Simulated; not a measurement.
Computed results, one entry a study.

### W2COF MXene monolayer in a perpendicular field

The cell holds 5 atoms: 1 F, 2 W, 1 C and 1 O. Its edges and angles: a = 3.146 Å, b = 3.146 Å, c = 22.665 Å, α = 90.0°, β = 90.0°, γ = 120.0°. Vacuum lies along c.

| Property | Result |
| --- | --- |
| method | plane-wave DFT, PBE-D3(BJ), built-in PAW (and 1 further level or step) |
| program | unnamed code |
| settings of one run | cutoff 420 eV, 18×18×1 k-mesh, smearing width 0.02585 eV, 1 layers, stack W2COF MXene monolayer |
| cost | 4 runs, 2.8 min in all on 2 threads of Intel Xeon 6975P-C (Granite Rapids), shared host (the runs of this entry) |
| notes | The program’s warnings: xc potential rough in thin density. There is no gap over 0.03 eV, with or without the field. The first relaxation ran with spin and lost its moment, and the later runs have none; other magnetic states were not tried. Spin-orbit coupling is left out, which matters for the bands of elements this heavy. The MXene’s terminations sit over the metal atoms of its far layer; the site over carbon or nitrogen, which some compounds prefer, was not run. |
| gap without field | none |
| work function, upper face | 5.38 eV |
| step between the vacuum levels | 0.216 eV |
| equivalent conductor thickness, atoms held | 5.31 Å |

The induced dipole equals that of a perfect conductor 5.31 Å thick, while the outer atoms lie 4.67 Å apart. The two faces differ: the vacuum level above lies 0.22 eV higher than the one below.

### Sc2NF2 MXene monolayer in a perpendicular field

The cell holds 5 atoms: 2 F, 2 Sc and 1 N. Cell: a = 3.173 Å, b = 3.173 Å, c = 22.842 Å, α = 90.0°, β = 90.0°, γ = 120.0°. Vacuum lies along c.

```xyz
5
Lattice="3.1730 0.0000 0.0000 -1.5865 2.7479 0.0000 0.0000 0.0000 22.8419" Properties=species:S:1:pos:R:3
F     0.0000    1.8319    9.0000
Sc    1.5865    0.9160   10.1984
N     0.0000    0.0000   11.4210
Sc    0.0000    1.8319   12.6435
F     1.5865    0.9160   13.8419
```

| Property | Result |
| --- | --- |
| method | plane-wave DFT, PBE-D3(BJ), built-in PAW (and 1 further level or step) |
| program | unnamed code |
| settings of one run | cutoff 420 eV, 18×18×1 k-mesh, smearing width 0.02585 eV, 1 layers, stack Sc2NF2 MXene monolayer |
| cost | 4 runs, 79 s in all on 2 threads of Intel Xeon 6975P-C (Granite Rapids), shared host (the runs of this entry) |
| notes | The program’s warnings: xc potential rough in thin density. The first relaxation ran with spin and lost its moment, and the later runs have none; other magnetic states were not tried. The MXene’s terminations sit over the metal atoms of its far layer; the site over carbon or nitrogen, which some compounds prefer, was not run. |
| gap without field | none |
| work function, upper face | 3.84 eV |
| equivalent conductor thickness, atoms held | 4.97 Å |

The induced dipole equals that of a perfect conductor 4.97 Å thick, while the outer atoms lie 4.84 Å apart. There is no gap over 0.03 eV, with or without the field.

[Logs are printed without paths, hosts, clocks, repeated set-up lines and the standing remarks that a program may print on its own settings, such as how far it seeks lower states.]

[Hosts, paths, dates, database ids (printed as entryN), source tags and the programs' standing remarks are cut or masked in the printed files.]

[Maps of the electrostatic potential energy from the program leave out the sawtooth potential of an applied field or a dipole correction, so their vacuum need not be flat; planar profiles and work functions include it.]
